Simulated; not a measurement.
# Magnetic state of Pd/1 ML Co on Pd(111), hcp site, 2 substrate layers from several starts

Aim: find out whether Pd/1 ML Co on Pd(111), hcp site, 2 substrate layers carries moments, and which collinear order costs least.

Method: LDA; plane-wave spin-polarised DFT, collinear, PAW, relaxation of atoms; PAW set soft_1.

Report form: the programs' logs are mostly left out.

## Step 1: Starting point

The cell holds 4 atoms: 3 Pd and 1 Co. Cell: a = 2.753 Å, b = 2.753 Å, c = 20.429 Å, α = 90.0°, β = 90.0°, γ = 120.0°. pseudomorphic film on the measured substrate lattice, hard-sphere layer spacings, unrelaxed, 14 A of vacuum. Vacuum lies along c.

## Step 2: A first, coarse relaxation

The free atoms are relaxed at fixed cell.

The input, input.yaml:

```yaml
crystal:
  lattice:
    - [2.752767, 0.0, 0.0]
    - [-1.376383, 2.383966, 0.0]
    - [0.0, 0.0, 20.429481]
  atoms:
    - { symbol: Pd, position: [0.0, 0.0, 0.342642] }
    - { symbol: Pd, position: [0.666667, 0.333333, 0.452661] }
    - { symbol: Co, position: [0.0, 0.0, 0.555009], spin: 2.0 }
    - { symbol: Pd, position: [0.666667, 0.333333, 0.657358] }
magnetization:
  spin_polarized: true
kpoints:
  mp_grid: { grid: [10, 10, 1] }
hamiltonian:
  xc: lda
  pseudopotentials: { kind: paw, paw: { folder: soft_1 }, xc_functional: pbe }
scf:
  occupations: { method: fermi_dirac, width: 0.1 }
  lower_state_search: "off"
relax:
  adjacent_minimum: "off"
  f_tol: 0.05
  max_steps: 40
```

Launch:

```sh
> dft run input.yaml --threads 4 --pin off --max-ram 8192MiB --backend cpu --events-out ev --progress --plain --runs-dir out
```

The job ended after 16 s (4 threads of Arm Neoverse V2, shared host; peak memory 0.46 GiB; 60 s of CPU time).

Relaxation path:

| step | energy less that of the first step (eV) | largest force component (eV/Å) |
| --- | --- | --- |
| 1 | 0.0000 | 0.8144 |
| 2 | -0.1296 | 0.2258 |
| 3 | -0.1324 | 0.0297 |
| 4 | -0.1324 | 0.0295 |

The run keeps the 6 symmetry operations that it works with, so distortions that break them were not tested.

The atoms that moved most (Å):

| atom | dx | dy | dz | length |
| --- | --- | --- | --- | --- |
| Pd4 | 0.000 | 0.000 | -0.182 | 0.182 |
| Pd1 | 0.000 | 0.000 | 0.123 | 0.123 |
| Pd2 | 0.000 | 0.000 | 0.103 | 0.103 |
| Co3 | 0.000 | 0.000 | -0.043 | 0.043 |

Final coordinates:

```cif
data_structure
_symmetry_space_group_name_H-M 'P 1'
_symmetry_Int_Tables_number 1
_cell_length_a 2.7528
_cell_length_b 2.7528
_cell_length_c 20.4295
_cell_angle_alpha 90.000
_cell_angle_beta 90.000
_cell_angle_gamma 120.000
_cell_volume 134.07
loop_
_atom_site_label
_atom_site_type_symbol
_atom_site_fract_x
_atom_site_fract_y
_atom_site_fract_z
_atom_site_occupancy
Pd1 Pd 0.00000 0.00000 0.34864 1
Pd2 Pd 0.66667 0.33333 0.45770 1
Co3 Co 0.00000 0.00000 0.55288 1
Pd4 Pd 0.66667 0.33333 0.64844 1
```

The relaxation ends 33 meV an atom lower, with a largest force component of 0.029 eV/Å.

## Step 3: Relaxation

The relaxation goes on from the geometry reached so far.

input.yaml, the sections that differ from step 2:

```yaml
crystal:
  lattice:
    - [2.75276691, -2.9e-07, 0.0]
    - [-1.37638321, 2.38396622, 0.0]
    - [0.0, 0.0, 20.429481]
  atoms:
    - { symbol: Pd, position: [0.0, 0.0, 0.34864417] }
    - { symbol: Pd, position: [0.66666667, 0.33333333, 0.45770401] }
    - { symbol: Co, position: [0.0, 0.0, 0.5528837], spin: 2.0 }
    - { symbol: Pd, position: [0.66666667, 0.33333333, 0.64843812] }
kpoints:
  mp_grid: { grid: [16, 16, 1] }
relax:
  adjacent_minimum: "off"
  f_tol: 0.01
  max_steps: 60
# magnetization, hamiltonian, scf: as in step 2
```

Elapsed: 33 s, on 4 threads; peak memory 0.57 GiB.

Step by step:

| step | energy less that of the first step (eV) | largest force component (eV/Å) |
| --- | --- | --- |
| 1 | 0.0000 | 0.0433 |
| 2 | -0.0001 | 0.0235 |
| 3 | -0.0002 | 0.0014 |

The run keeps the 6 symmetry operations that it works with, so distortions that break them were not tested.

Final coordinates:

```xyz
4
Lattice="2.7528 0.0000 0.0000 -1.3764 2.3840 0.0000 0.0000 0.0000 20.4295" Properties=species:S:1:pos:R:3
Pd    0.0000    0.0000    7.1278
Pd    1.3764    0.7947    9.3484
Co    0.0000    0.0000   11.2930
Pd    1.3764    0.7947   13.2464
```

From the first step to the last the energy fell by 0.000 eV, and the largest move was 0.005 Å (Pd1).

## Step 4: Order 1, typed as ferro +

A self-consistent run from these starting moments shows which magnetic state they lead to.

All moments start parallel, the simplest order.

input.yaml, the sections that differ from step 3:

```yaml
crystal:
  lattice:
    - [2.75276691, -2.9e-07, 0.0]
    - [-1.37638321, 2.38396622, 0.0]
    - [0.0, 0.0, 20.429481]
  atoms:
    - { symbol: Pd, position: [0.0, 0.0, 0.34889724] }
    - { symbol: Pd, position: [0.66666667, 0.33333333, 0.4575925] }
    - { symbol: Co, position: [0.0, 0.0, 0.55278154], spin: 2.0 }
    - { symbol: Pd, position: [0.66666667, 0.33333333, 0.64839871] }
checkpoint:
  write: ground.run
  compress: false
  write_wavefunctions: false
  write_every: 100000
# magnetization, kpoints, hamiltonian, scf: as in step 3
# relax: removed
```

Run time: 25 s. Hardware: 4 threads; peak memory 0.53 GiB; 93 s of CPU time.

Site moment by atom:

| atom | site moment (μB) |
| --- | --- |
| Pd1 | 0.16 |
| Pd2 | 0.37 |
| Co3 | 2.04 |
| Pd4 | 0.33 |

The run ends ferromagnetic, with moments up to 2.04 μB.

## Step 5: Start 2: antiferro q=(0,1/2,0) +−

Wavevectors q are in fractions of the reciprocal vectors of the first cell as typed.

Now an order with opposed moments, at the same cutoff and smearing.

This order needs a doubled cell of 8 atoms.

input.yaml, the sections that differ from step 4:

```yaml
crystal:
  lattice:
    - [2.75276691, -2.9e-07, 0.0]
    - [-2.75276642, 4.76793244, 0.0]
    - [0.0, 0.0, 20.429481]
  atoms:
    - { symbol: Pd, position: [0.0, 0.0, 0.34889724] }
    - { symbol: Pd, position: [0.0, 0.5, 0.34889724] }
    - { symbol: Pd, position: [0.66666667, 0.166666665, 0.4575925] }
    - { symbol: Pd, position: [0.66666667, 0.666666665, 0.4575925] }
    - { symbol: Co, position: [0.0, 0.0, 0.55278154], spin: 2.0 }
    - { symbol: Co, position: [0.0, 0.5, 0.55278154], spin: -2.0 }
    - { symbol: Pd, position: [0.66666667, 0.166666665, 0.64839871] }
    - { symbol: Pd, position: [0.66666667, 0.666666665, 0.64839871] }
kpoints:
  mp_grid: { grid: [16, 8, 1] }
# magnetization, hamiltonian, scf, checkpoint: as in step 4
```

Elapsed: 76 s, on 4 threads; peak memory 1.4 GiB.

Site moment by atom:

| atom | site moment (μB) |
| --- | --- |
| Pd1 | 0.00 |
| Pd2 | 0.00 |
| Pd3 | 0.10 |
| Pd4 | -0.10 |
| Co5 | 1.87 |
| Co6 | -1.87 |
| Pd7 | 0.08 |
| Pd8 | -0.08 |

The run ends antiferromagnetic, with moments up to 1.87 μB, 51.5 meV an atom above the first run in free energy.

## Step 6: Ranking

Lowest of the starts tried; no proof of the ground state. Ranking, by row:

| typed order | final state | order kept | energy over the lowest (meV an atom) | energy (meV a magnetic atom) | largest moment (μB) | net moment (μB a cell) | atoms |
| --- | --- | --- | --- | --- | --- | --- | --- |
| ferro + | ferromagnetic | yes | 0 | 0 | 2.037 | 2.868 | 4 |
| antiferro q=(0,1/2,0) +- | antiferromagnetic | yes | 51.48 | 205.9 | 1.869 | 0 | 8 |

## Step 7: Results

| Property | Result |
| --- | --- |
| lowest state found | ferromagnetic (typed ferro +) |
| largest site moment in that state | 2.04 μB |
| net moment a cell in that state | 2.87 μB |
| next state | antiferromagnetic, 206 meV a magnetic atom higher |

What this shows: Of the runs that finished, the ferromagnetic state from the start «ferro +» lies lowest, with moments up to 2.04 μB, 206 meV a magnetic atom below the next, an antiferromagnetic state. These are free energies at a smearing of 0.1 eV; extrapolated to zero width the step to the next state is 237 meV a magnetic atom.

**Limits.** Only free energies at a smearing of 0.1 eV are compared; with states at the Fermi level the differences shift at zero width. Only 2 distinct collinear end states were compared; further patterns, canted and longer-period orders are not in the ranking. The self-consistent state leaves out spin–orbit coupling, though moments sit on 4d or 5d atoms. The program's own search for lower states was off in the run that this rests on.

[Logs and program files are shortened in this print: banners, set-up blocks, solver, clock and traceback lines can be left out without a mark of their own.]

[Logs are printed without paths, hosts, clocks, repeated set-up lines and the standing remarks that a program may print on its own settings, such as how far it seeks lower states.]

[Hosts, paths, dates, database ids (printed as entryN), source tags and the programs' standing remarks are cut or masked in the printed files.]

[Where a cell is said to come from a database of computed structures, the database is the Materials Project.]
